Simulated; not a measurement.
**Decaying states in the gap of Tl2BrF**

Aim: relax a made-up compound, Tl2BrF, and see how good a tunnel barrier it would be. It is built by putting Br for part of the F in the TlF structure of space group P4/nmm, with the volume rescaled by atomic radii. The parent structure comes from the Materials Project.

Program: an electronic-structure code. Level of theory: PBE DFT, plane waves, PAW files, in the first sound run; inputs show where later runs differ. Results are calculated unless marked as measured.

The structure was built from a prototype and need not be the compound's stable phase.

### Step 1. Starting point

Symmetry: P4mm, No. 99, tetragonal system. Conventional cell: a = 3.972 Å, b = 3.972 Å, c = 6.701 Å, α = 90.00°, β = 90.00°, γ = 90.00°. Tl has 1 Br at 2.62 Å nearest. Nearest to Tl lie 1 F at 2.62 Å and 4 Br at 2.92 Å. Nearest to F lie 1 Tl at 2.62 Å. Br has 5 Tl at 2.62 to 2.92 Å nearest. It derives from TlF. Br for part of the F in the TlF structure of space group P4/nmm. Farther neighbours and most contacts between anions are not listed.

Structure file:

```cif
data_structure
_symmetry_space_group_name_H-M 'P4mm'
_symmetry_Int_Tables_number 99
_cell_length_a 3.9722
_cell_length_b 3.9722
_cell_length_c 6.7014
_cell_angle_alpha 90.000
_cell_angle_beta 90.000
_cell_angle_gamma 90.000
_cell_volume 105.73
loop_
_atom_site_label
_atom_site_type_symbol
_atom_site_symmetry_multiplicity
_atom_site_Wyckoff_symbol
_atom_site_fract_x
_atom_site_fract_y
_atom_site_fract_z
_atom_site_occupancy
Tl1 Tl 1 a 0.00000 0.00000 0.74417 1
Tl2 Tl 1 b 0.50000 0.50000 0.25583 1
F1 F 1 b 0.50000 0.50000 0.86423 1
Br1 Br 1 a 0.00000 0.00000 0.13577 1
```

### Step 2. Cell and atoms at rest

The substituted atoms don't fit the parent's cell, so cell and atoms relax together. A small smearing keeps the run stable in case the gap closes on the way.

The input, input.yaml:

```yaml
crystal:
  lattice:
    - [3.9721522873, 0.0, 0.0]
    - [0.0, 3.9721522873, 0.0]
    - [0.0, 0.0, 6.7014099309]
  atoms:
    - { symbol: Tl, position: [0.0, 0.5, 0.74417327] }
    - { symbol: Tl, position: [0.5, 0.0, 0.25582673] }
    - { symbol: F, position: [0.5, 0.0, 0.86422519] }
    - { symbol: Br, position: [0.0, 0.5, 0.13577481] }
kpoints:
  mp_grid: { grid: [6, 6, 4] }
scf:
  occupations: { method: gaussian, width: 0.03 }
hamiltonian:
  xc: pbe
output:
  forces: true
  stress: true
relax:
  f_tol: 0.02
  max_steps: 60
  cell: {}
```

Started as:

```console
> dft run input.yaml --threads 2 --pin off --max-ram 4096MiB --backend cpu --events-out ev --progress --plain --runs-dir out
```

Numbers of over 12 decimals in the logs are rounded to 6 here.

The program printed:

```text
Engine: dft, aarch64-unknown-linux-gnu
Pseudopotentials: kind: paw
Pseudopotential: Tl, paw, valence charge 13, recommended cutoff 420 eV (normal), Tl.paw
Pseudopotential: F, paw, valence charge 7, recommended cutoff 420 eV (normal), F.paw
Pseudopotential: Br, paw, valence charge 7, recommended cutoff 420 eV (normal), Br.paw
Functional definition: PBE
  parameter kappa = 0.804
  parameter beta = 0.066725
  exchange = pbe_x(kappa = kappa, mu = beta*pi^2/3)
  correlation = pbe_c(beta = beta)
Crystal: 4 atoms, lattice volume = 105.735 Å³
Basis set: ecut = 420 eV, 2063 PW (Γ), exchange–correlation on 54×54×90 points (8 copies of the dense FFT grid, shifted against one another)
Bands: 24, of which v1, the nominal top of the filled ones, is band 20 counted from 1 (19 counted from 0)
Symmetry: 8 space group operations
Space group: P4mm (ITA 99), of the structure as read, at distance tolerance 4.7e-5 Å
k-points: 30 of 144 (time reversal used)
Non-local potential: Tl, projectors of the file, l = 0: 2, l = 1: 2, l = 2: 2, l = 3: 1
Non-local potential: F, projectors of the file, l = 0: 2, l = 1: 2, l = 2: 1
Non-local potential: Br, projectors of the file, l = 0: 2, l = 1: 2, l = 2: 2
PAW form: soft (Blöchl's): semilocal exchange-correlation on the pseudo side does not see the compensation charge
PAW one-centre angular grid: Tl, 590 points (default); XC on 64 Gauss nodes
PAW one-centre angular grid: F, 110 points (default); XC on 64 Gauss nodes
PAW one-centre angular grid: Br, 110 points (default); XC on 64 Gauss nodes
Initial density: superposition of atomic densities (neutral atoms: chi_scale 0, normalization atom), corrected by the library's trained network
Initial wavefunctions: pseudopotential atomic-orbital guess
Functional: x = pbe(κ = 0.804, μ = 0.219515), c = pbe(β = 0.066725)
SCF iter   1: F=—  HF=-26481.082538 eV  |F-HF|=—  |Δ(HF+E_count)|=         —  Δρ=1.75e-3  dr2=3.78e-3  ethr=1.77e-3  ⟨swp⟩=6.6  Hψ=3577  notcnv=0
preconditioner: auto → Resta (q_TF=auto, 2.320 Å⁻¹)  ε∞=4.4  [insulator: Δε(μ)=2.497 eV  Ē_g=12.388 eV  σ=0.030 eV  W_gap=1.00  n_scr=20 (ndim 8)  ℏωp=22.8 eV  f_vac=0.048  D(μ)=0.00/eV (n_scr^D=0)  ε∞_Penn≈4.4]
SCF iter   2: F=—  HF=-26481.082798 eV  |F-HF|=—  |Δ(HF+E_count)|=   2.60e-4  Δρ=9.46e-4  dr2=7.15e-4  ethr=9.46e-6  ⟨swp⟩=2.5  Hψ=1711  notcnv=0
SCF iter   3: F=—  HF=-26481.082942 eV  |F-HF|=—  |Δ(HF+E_count)|=   1.44e-4  Δρ=4.60e-4  dr2=2.74e-4  ethr=1.79e-6  ⟨swp⟩=2.2  Hψ=1311  notcnv=0
SCF iter   4: F=—  HF=-26481.083010 eV  |F-HF|=—  |Δ(HF+E_count)|=   6.76e-5  Δρ=1.39e-4  dr2=3.04e-5  ethr=6.86e-7  ⟨swp⟩=2.0  Hψ=1046  notcnv=0
SCF iter   5: F=—  HF=-26481.083029 eV  |F-HF|=—  |Δ(HF+E_count)|=   1.89e-5  Δρ=5.36e-5  dr2=3.31e-6  ethr=7.60e-8  ⟨swp⟩=2.0  Hψ=1135  notcnv=0
SCF iter   6: F=—  HF=-26481.083032 eV  |F-HF|=—  |Δ(HF+E_count)|=   3.41e-6  Δρ=1.34e-5  dr2=2.95e-7  ethr=8.28e-9  ⟨swp⟩=2.0  Hψ=970  notcnv=0
SCF iter   7: F=-26481.083033 eV  HF=-26481.083033 eV  |F-HF|=9.47e-9  |Δ(HF+E_count)|=   3.61e-7  Δρ=3.08e-6  dr2=1.60e-8  ethr=2.50e-10  ⟨swp⟩=5.0  Hψ=2781  notcnv=0
SCF 1 converged in 7 iterations: F = -26481.083033 eV  dr2 = 1.60e-8
  greatest PAW one-centre occupation: 0.968 electrons in one spin orbital (limit 2), on the Tl atom at site 0 (counted from 0), in its partial waves of l = 2
relax step   1: F+E_penalty+E_count = -26481.08303273 eV  Δ(F+E_penalty+E_count) = +0.000e0 eV  max|allowed force component| = 1.630e0 eV/Å  Δτ_max = 0.0000 Å  P = +7.151 GPa  Ω = 105.735 Å³  (7 SCF iters, dr2 threshold 1.00e-7 eV, accepted)
Crystal: 4 atoms, lattice volume = 117.714 Å³
Basis set: ecut = 420 eV, 2279 PW (Γ), exchange–correlation on 54×54×90 points (8 copies of the dense FFT grid, shifted against one another)
Initial density: handed on by an earlier stage of this run
Initial wavefunctions: those handed on with the density
iter 1 solved again at ethr=8.95e-4 eV; its pass at ethr=3.10e-3 eV (dr2=3.58e-1 eV) is discarded
SCF iter   1: F=—  HF=-26481.572721 eV  |F-HF|=—  |Δ(HF+E_count)|=         —  Δρ=1.51e-2  dr2=3.58e-1  ethr=8.95e-4  ⟨swp⟩=1.0  Hψ=4551  notcnv=0
preconditioner: auto → Resta (q_TF=auto, 2.279 Å⁻¹)  ε∞=4.3  [insulator: Δε(μ)=2.540 eV  Ē_g=11.869 eV  σ=0.030 eV  W_gap=1.00  n_scr=20 (ndim 8)  ℏωp=21.6 eV  f_vac=0.039  D(μ)=0.00/eV (n_scr^D=0)  ε∞_Penn≈4.3]
SCF iter   2: F=—  HF=-26481.482021 eV  |F-HF|=—  |Δ(HF+E_count)|=   9.07e-2  Δρ=9.30e-3  dr2=6.52e-2  ethr=8.95e-4  ⟨swp⟩=2.0  Hψ=1439  notcnv=0
SCF iter   3: F=—  HF=-26481.466391 eV  |F-HF|=—  |Δ(HF+E_count)|=   1.56e-2  Δρ=3.28e-3  dr2=2.45e-2  ethr=1.63e-4  ⟨swp⟩=2.0  Hψ=1676  notcnv=0
SCF iter   4: F=—  HF=-26481.459494 eV  |F-HF|=—  |Δ(HF+E_count)|=   6.90e-3  Δρ=1.21e-3  dr2=2.28e-3  ethr=6.13e-5  ⟨swp⟩=2.0  Hψ=986  notcnv=0
SCF iter   5: F=—  HF=-26481.459636 eV  |F-HF|=—  |Δ(HF+E_count)|=   1.43e-4  Δρ=3.27e-4  dr2=1.22e-4  ethr=5.70e-6  ⟨swp⟩=2.1  Hψ=1320  notcnv=0
SCF iter   6: F=—  HF=-26481.459941 eV  |F-HF|=—  |Δ(HF+E_count)|=   3.05e-4  Δρ=6.66e-5  dr2=6.20e-6  ethr=3.06e-7  ⟨swp⟩=3.0  Hψ=1319  notcnv=0
SCF iter   7: F=—  HF=-26481.459952 eV  |F-HF|=—  |Δ(HF+E_count)|=   1.12e-5  Δρ=1.65e-5  dr2=4.20e-7  ethr=1.55e-8  ⟨swp⟩=2.0  Hψ=1261  notcnv=0
SCF iter   8: F=-26481.459953 eV  HF=-26481.459953 eV  |F-HF|=2.24e-8  |Δ(HF+E_count)|=   1.16e-6  Δρ=5.07e-6  dr2=4.63e-8  ethr=1.00e-9  ⟨swp⟩=4.2  Hψ=2616  notcnv=0
SCF 2 converged in 8 iterations: F = -26481.459953 eV  dr2 = 4.63e-8
relax step   2: F+E_penalty+E_count = -26481.45995350 eV  Δ(F+E_penalty+E_count) = -3.769e-1 eV  max|allowed force component| = 3.592e-1 eV/Å  Δτ_max = 0.1947 Å  P = +0.320 GPa  Ω = 117.714 Å³  energy of the carried Pulay correction = -1.012e-2 eV  (8 SCF iters, dr2 threshold 4.00e-7 eV, accepted)
Crystal: 4 atoms, lattice volume = 126.044 Å³
Basis set: ecut = 420 eV, 2463 PW (Γ), exchange–correlation on 54×54×90 points (8 copies of the dense FFT grid, shifted against one another)
SCF iter   1: F=—  HF=-26481.940550 eV  |F-HF|=—  |Δ(HF+E_count)|=         —  Δρ=2.36e-2  dr2=1.33e0  ethr=3.10e-3  ⟨swp⟩=6.5  Hψ=3391  notcnv=0
preconditioner: auto → Resta (q_TF=auto, 2.253 Å⁻¹)  ε∞=4.0  [insulator: Δε(μ)=2.554 eV  Ē_g=12.000 eV  σ=0.030 eV  W_gap=1.00  n_scr=20 (ndim 8)  ℏωp=20.9 eV  f_vac=0.084  D(μ)=0.00/eV (n_scr^D=0)  ε∞_Penn≈4.0]
SCF iter   2: F=—  HF=-26481.606503 eV  |F-HF|=—  |Δ(HF+E_count)|=   3.34e-1  Δρ=9.20e-3  dr2=1.33e-1  ethr=3.10e-3  ⟨swp⟩=3.0  Hψ=1610  notcnv=0
SCF iter   3: F=—  HF=-26481.567458 eV  |F-HF|=—  |Δ(HF+E_count)|=   3.90e-2  Δρ=2.68e-3  dr2=1.01e-2  ethr=3.33e-4  ⟨swp⟩=2.3  Hψ=1141  notcnv=0
[...]
relax step  10: F+E_penalty+E_count = -26481.86632748 eV  Δ(F+E_penalty+E_count) = -3.827e-2 eV  max|allowed force component| = 1.909e-1 eV/Å  Δτ_max = 0.1990 Å  P = -0.111 GPa  Ω = 125.685 Å³  energy of the carried Pulay correction = -1.627e-2 eV  (8 SCF iters, dr2 threshold 4.00e-7 eV, accepted)
relax step  11: F+E_penalty+E_count = -26481.87458885 eV  Δ(F+E_penalty+E_count) = -8.261e-3 eV  max|allowed force component| = 1.813e-1 eV/Å  Δτ_max = 0.0596 Å  P = +0.310 GPa  Ω = 123.367 Å³  energy of the carried Pulay correction = -1.453e-2 eV  (7 SCF iters, dr2 threshold 4.00e-7 eV, accepted)
relax step  12: F+E_penalty+E_count = -26481.88355492 eV  Δ(F+E_penalty+E_count) = -8.966e-3 eV  max|allowed force component| = 8.698e-2 eV/Å  Δτ_max = 0.0896 Å  P = -0.076 GPa  Ω = 125.846 Å³  energy of the carried Pulay correction = -1.639e-2 eV  (7 SCF iters, dr2 threshold 4.00e-7 eV, accepted)
relax step  13: F+E_penalty+E_count = -26481.88425682 eV  Δ(F+E_penalty+E_count) = -7.019e-4 eV  max|allowed force component| = 5.606e-2 eV/Å  Δτ_max = 0.0323 Å  P = -0.004 GPa  Ω = 126.025 Å³  energy of the carried Pulay correction = -1.653e-2 eV  (7 SCF iters, dr2 threshold 4.00e-7 eV, accepted)
relax step  14: F+E_penalty+E_count = -26481.88531469 eV  Δ(F+E_penalty+E_count) = -1.058e-3 eV  max|allowed force component| = 6.533e-3 eV/Å  Δτ_max = 0.0195 Å  P = -0.005 GPa  Ω = 125.718 Å³  energy of the carried Pulay correction = -1.630e-2 eV  (7 SCF iters, dr2 threshold 1.96e-7 eV, accepted)
relax step  15: F+E_penalty+E_count = -26481.93241516 eV  Δ(F+E_penalty+E_count) = -4.710e-2 eV  max|allowed force component| = 3.702e-3 eV/Å  Δτ_max = 0.0000 Å  P = +0.539 GPa  Ω = 125.718 Å³  stress off target by 8.01e-1 GPa  SCF on the basis re-selected at this cell (its energy is not comparable with the rows above)  (8 SCF iters)
relax step  16: F+E_penalty+E_count = -26481.93932211 eV  Δ(F+E_penalty+E_count) = -6.907e-3 eV  max|allowed force component| = 2.772e-2 eV/Å  Δτ_max = 0.0283 Å  P = +0.149 GPa  Ω = 128.555 Å³  energy of the carried Pulay correction = -2.293e-3 eV  (7 SCF iters, dr2 threshold 4.00e-7 eV, accepted)
relax step  17: F+E_penalty+E_count = -26481.93962086 eV  Δ(F+E_penalty+E_count) = -2.988e-4 eV  max|allowed force component| = 2.453e-2 eV/Å  Δτ_max = 0.0407 Å  P = +0.022 GPa  Ω = 130.487 Å³  energy of the carried Pulay correction = -4.109e-3 eV  (7 SCF iters, dr2 threshold 2.50e-7 eV, accepted)
relax step  18: F+E_penalty+E_count = -26481.94011599 eV  Δ(F+E_penalty+E_count) = -4.951e-4 eV  max|allowed force component| = 5.216e-3 eV/Å  Δτ_max = 0.0128 Å  P = -0.033 GPa  Ω = 130.357 Å³  energy of the carried Pulay correction = -3.981e-3 eV  (7 SCF iters, dr2 threshold 3.76e-8 eV, accepted)
relax step  19: F+E_penalty+E_count = -26481.94026016 eV  Δ(F+E_penalty+E_count) = -1.442e-4 eV  max|allowed force component| = 2.211e-3 eV/Å  Δτ_max = 0.0004 Å  P = -0.017 GPa  Ω = 130.242 Å³  energy of the carried Pulay correction = -3.871e-3 eV  (7 SCF iters, accepted)
relax step  20: F+E_penalty+E_count = -26481.94519666 eV  Δ(F+E_penalty+E_count) = -4.937e-3 eV  max|allowed force component| = 3.592e-3 eV/Å  Δτ_max = 0.0000 Å  P = +0.002 GPa  Ω = 130.242 Å³  stress off target by 8.32e-2 GPa  SCF on the basis re-selected at this cell (its energy is not comparable with the rows above)  (7 SCF iters)
relax step  21: F+E_penalty+E_count = -26481.94565269 eV  Δ(F+E_penalty+E_count) = -4.560e-4 eV  max|allowed force component| = 7.162e-3 eV/Å  Δτ_max = 0.0053 Å  P = +0.008 GPa  Ω = 130.177 Å³  energy of the carried Pulay correction = +2.151e-5 eV  (7 SCF iters, dr2 threshold 1.73e-8 eV, accepted)
relax step  22: F+E_penalty+E_count = -26481.94567320 eV  Δ(F+E_penalty+E_count) = -2.052e-5 eV  max|allowed force component| = 2.340e-3 eV/Å  Δτ_max = 0.0031 Å  P = -0.003 GPa  Ω = 130.201 Å³  energy of the carried Pulay correction = -3.870e-6 eV  (8 SCF iters, accepted)
iter 1 solved again at ethr=1.10e-7 eV; its pass at ethr=3.10e-3 eV (dr2=4.40e-5 eV) is discarded
SCF iter   1: F=—  HF=-26481.945734 eV  |F-HF|=—  |Δ(HF+E_count)|=         —  Δρ=4.01e-5  dr2=2.49e-7  ethr=1.10e-7  ⟨swp⟩=4.6  Hψ=5809  notcnv=0
preconditioner: auto → Resta (q_TF=auto, 2.241 Å⁻¹)  ε∞=4.0  [insulator: Δε(μ)=2.258 eV  Ē_g=11.852 eV  σ=0.030 eV  W_gap=1.00  n_scr=28 (ndim 8)  ℏωp=20.6 eV  f_vac=0.111  D(μ)=0.00/eV (n_scr^D=0)  ε∞_Penn≈4.0]
SCF iter   2: F=—  HF=-26481.945720 eV  |F-HF|=—  |Δ(HF+E_count)|=   1.40e-5  Δρ=2.04e-5  dr2=6.27e-8  ethr=6.24e-10  ⟨swp⟩=2.0  Hψ=1321  notcnv=0
SCF iter   3: F=—  HF=-26481.945721 eV  |F-HF|=—  |Δ(HF+E_count)|=   1.63e-6  Δρ=2.67e-6  dr2=5.80e-9  ethr=1.57e-10  ⟨swp⟩=2.0  Hψ=1317  notcnv=0
SCF iter   4: F=—  HF=-26481.945721 eV  |F-HF|=—  |Δ(HF+E_count)|=  4.04e-10  Δρ=7.22e-7  dr2=5.06e-10  ethr=1.45e-11  ⟨swp⟩=2.0  Hψ=1312  notcnv=0
SCF iter   5: F=—  HF=-26481.945721 eV  |F-HF|=—  |Δ(HF+E_count)|=  1.75e-10  Δρ=2.02e-7  dr2=8.00e-11  ethr=1.27e-12  ⟨swp⟩=2.0  Hψ=1070  notcnv=0
SCF iter   6: F=-26481.945721 eV  HF=-26481.945721 eV  |F-HF|=3.64e-12  |Δ(HF+E_count)|=  3.27e-11  Δρ=4.12e-8  dr2=6.60e-12  ethr=1.00e-12  ⟨swp⟩=4.7  Hψ=2659  notcnv=0
SCF 23 converged in 6 iterations: F = -26481.945721 eV  dr2 = 6.60e-12
relax step  23: F+E_penalty+E_count = -26481.94572143 eV  Δ(F+E_penalty+E_count) = -4.823e-5 eV  max|allowed force component| = 2.317e-3 eV/Å  Δτ_max = 0.0000 Å  P = -0.001 GPa  Ω = 130.201 Å³  stress off target by 1.15e-2 GPa  SCF on the basis re-selected at this cell (its energy is not comparable with the rows above)  (6 SCF iters)
basis re-selected at this cell: Δ(F+E_penalty+E_count) = -4.823e-5 eV, ΔP = +0.002 GPa vs the last step (what re-selecting the basis moved, of the pressure what is left beyond the Pulay correction that the steps carried, after the strain that the cell walked since its last selection, with what the two solves' SCF thresholds leave and, on support functions, any second-order correction that the steps lacked; it is no m [...]
SCF converged after 6 iterations
Free energy (F): -26481.945721 eV
Harris-Foulkes:  -26481.945721 eV  (|F-HF|=3.64e-12)
Internal energy: -26481.945721 eV  (E = F + TS)
E sigma→0 (E₀):  -26481.945721 eV
Fermi energy:    4.319191 eV
--- Per-component energies (eV) ---
  E_band       = -167.749868
  E_kinetic    = 1001.001091
  E_local      = -3324.821779  (includes V_loc(G=0)·N_el)
  E_nonlocal   = 779.346541
  E_hartree    = 1240.847027
  E_xc         = -806.059461
  E_vxc        = -489.453867  (∫ρ·V_xc dr)
  E_paw        = -22770.601061  (= ΣΔE_a)
  E_vpaw       = -615.517963  (= ΣTr[D̂ρ^β])
  E_aug_tail   = 0.002106  (compensation charges beyond the density's cutoff)
  E_ewald      = -2601.660184
  E_smearing   = -0.000000  (= −TS)
  E_closure    = -0.000000  (closes the sum)
  Σ components = -26481.945721   (vs F -26481.945721, Δ=0.00e0)
--- Forces (eV/Å), atoms counted from 1 ---
  atom   1  Tl     0.00000000     0.00000000    -0.00119352
  atom   2  Tl     0.00000000     0.00000000    -0.00219908
  atom   3  F     -0.00000000    -0.00000000     0.00107377
  atom   4  Br    -0.00000000     0.00000000     0.00231633
  max |Σ_I F_I| component: 2.50e-6 eV/Å
--- Stress (GPa, compression-positive) ---
       -0.007596       0.000000      -0.000000
        0.000000      -0.007596      -0.000000
       -0.000000      -0.000000       0.011510
  P = ⅓ Tr σ = -0.0012 GPa (-0.012 kbar)
--- Relaxed structure (20 steps of the walk, 20 accepted, 3 SCFs on fresh bases) ---
  F+E_penalty+E_count = -26481.94572143 eV   max|allowed force component| = 2.317e-3 eV/Å   (the final SCF, on the basis selected at the relaxed cell)
  cell:  # Å, volume = 130.2014 Å³
    - [4.105070, 0, 0]
    - [0, 4.105070, 0.0]
    - [0, 0.0, 7.726353]
  atoms:
    - { symbol: Tl, position: [0, 0.500000, 0.736110] }
    - { symbol: Tl, position: [0.500000, 0, 0.138901] }
    - { symbol: F, position: [0.500000, 0, 0.798172] }
    - { symbol: Br, position: [0, 0.500000, 0.326817] }
```

Wall time 99 s (2 threads of Arm Neoverse V1, shared host); peak memory 0.41 GiB; 3.1 min of CPU time.

Relaxation path (22 of 23):

```tsv
step	energy less that of the first step (eV)	largest force component (eV/Å)	pressure (GPa)	volume (Å³)
1	0.0000	1.6304	7.15	105.73
2	-0.3769	0.3592	0.32	117.71
3	-0.4827	0.1602	0.04	126.04
4	-0.5103	0.2322	-0.45	128.94
5	-0.5483	0.2893	-0.55	129.98
6	-0.6043	0.1074	-0.14	130.62
7	-0.6235	0.4331	0.32	131.66
8	-0.6953	0.2065	-0.29	131.52
9	-0.7450	0.0418	-0.54	130.78
10	-0.7833	0.1909	-0.11	125.68
11	-0.7916	0.1813	0.31	123.37
13	-0.8012	0.0561	0.00	126.03
14	-0.8023	0.0065	0.00	125.72
15*	-0.8494	0.0037	0.54	125.72
16	-0.8563	0.0277	0.15	128.56
17	-0.8566	0.0245	0.02	130.49
18	-0.8571	0.0052	-0.03	130.36
19	-0.8572	0.0022	-0.02	130.24
20*	-0.8622	0.0036	0.00	130.24
21	-0.8626	0.0072	0.01	130.18
22	-0.8626	0.0023	0.00	130.20
23*	-0.8627	0.0023	0.00	130.20
```

Relaxation steps marked * repeat the geometry before them on a plane-wave basis chosen anew for their cell, so energy and pressure can jump there. Other such steps can lie between the rows shown.

Forces are held to the 8 operations that the run works with; a distortion that breaks them can't arise in this run.

```tsv
cell as run	before	after	change
a (Å)	3.972	4.105	+3.3 %
b (Å)	3.972	4.105	+3.3 %
c (Å)	6.701	7.726	+15.3 %
volume (Å³/atom)	26.43	32.55	+23.1 %
```

The atoms that moved most (Å, as changes of fractional coordinates times the final cell):

```tsv
atom	dx	dy	dz	length
Br4	0.000	0.000	1.476	1.476
Tl2	0.000	0.000	-0.903	0.903
F3	0.000	0.000	-0.510	0.510
Tl1	0.000	0.000	-0.062	0.062
```

The relaxed structure:

```cif
data_structure
_symmetry_space_group_name_H-M 'P 1'
_symmetry_Int_Tables_number 1
_cell_length_a 4.1051
_cell_length_b 4.1051
_cell_length_c 7.7264
_cell_angle_alpha 90.000
_cell_angle_beta 90.000
_cell_angle_gamma 90.000
_cell_volume 130.20
loop_
_atom_site_label
_atom_site_type_symbol
_atom_site_fract_x
_atom_site_fract_y
_atom_site_fract_z
_atom_site_occupancy
Tl1 Tl 0.00000 0.50000 0.73611 1
Tl2 Tl 0.50000 0.00000 0.13890 1
F3 F 0.50000 0.00000 0.79817 1
Br4 Br 0.00000 0.50000 0.32682 1
```

This step gave:

- free energy: -26481.9457 eV
- Fermi energy: 4.319 eV
- pressure: -0.001228 GPa

The largest force component on a free atom ends at 0.0023 eV/Å.

[end of part 1 of 3]

[Logs are printed without paths, hosts, clocks, repeated set-up lines and the standing remarks that a program may print on its own settings, such as how far it seeks lower states.]

[Hosts, paths, dates, database ids (printed as entryN), source tags and the programs' standing remarks are cut or masked in the printed files.]
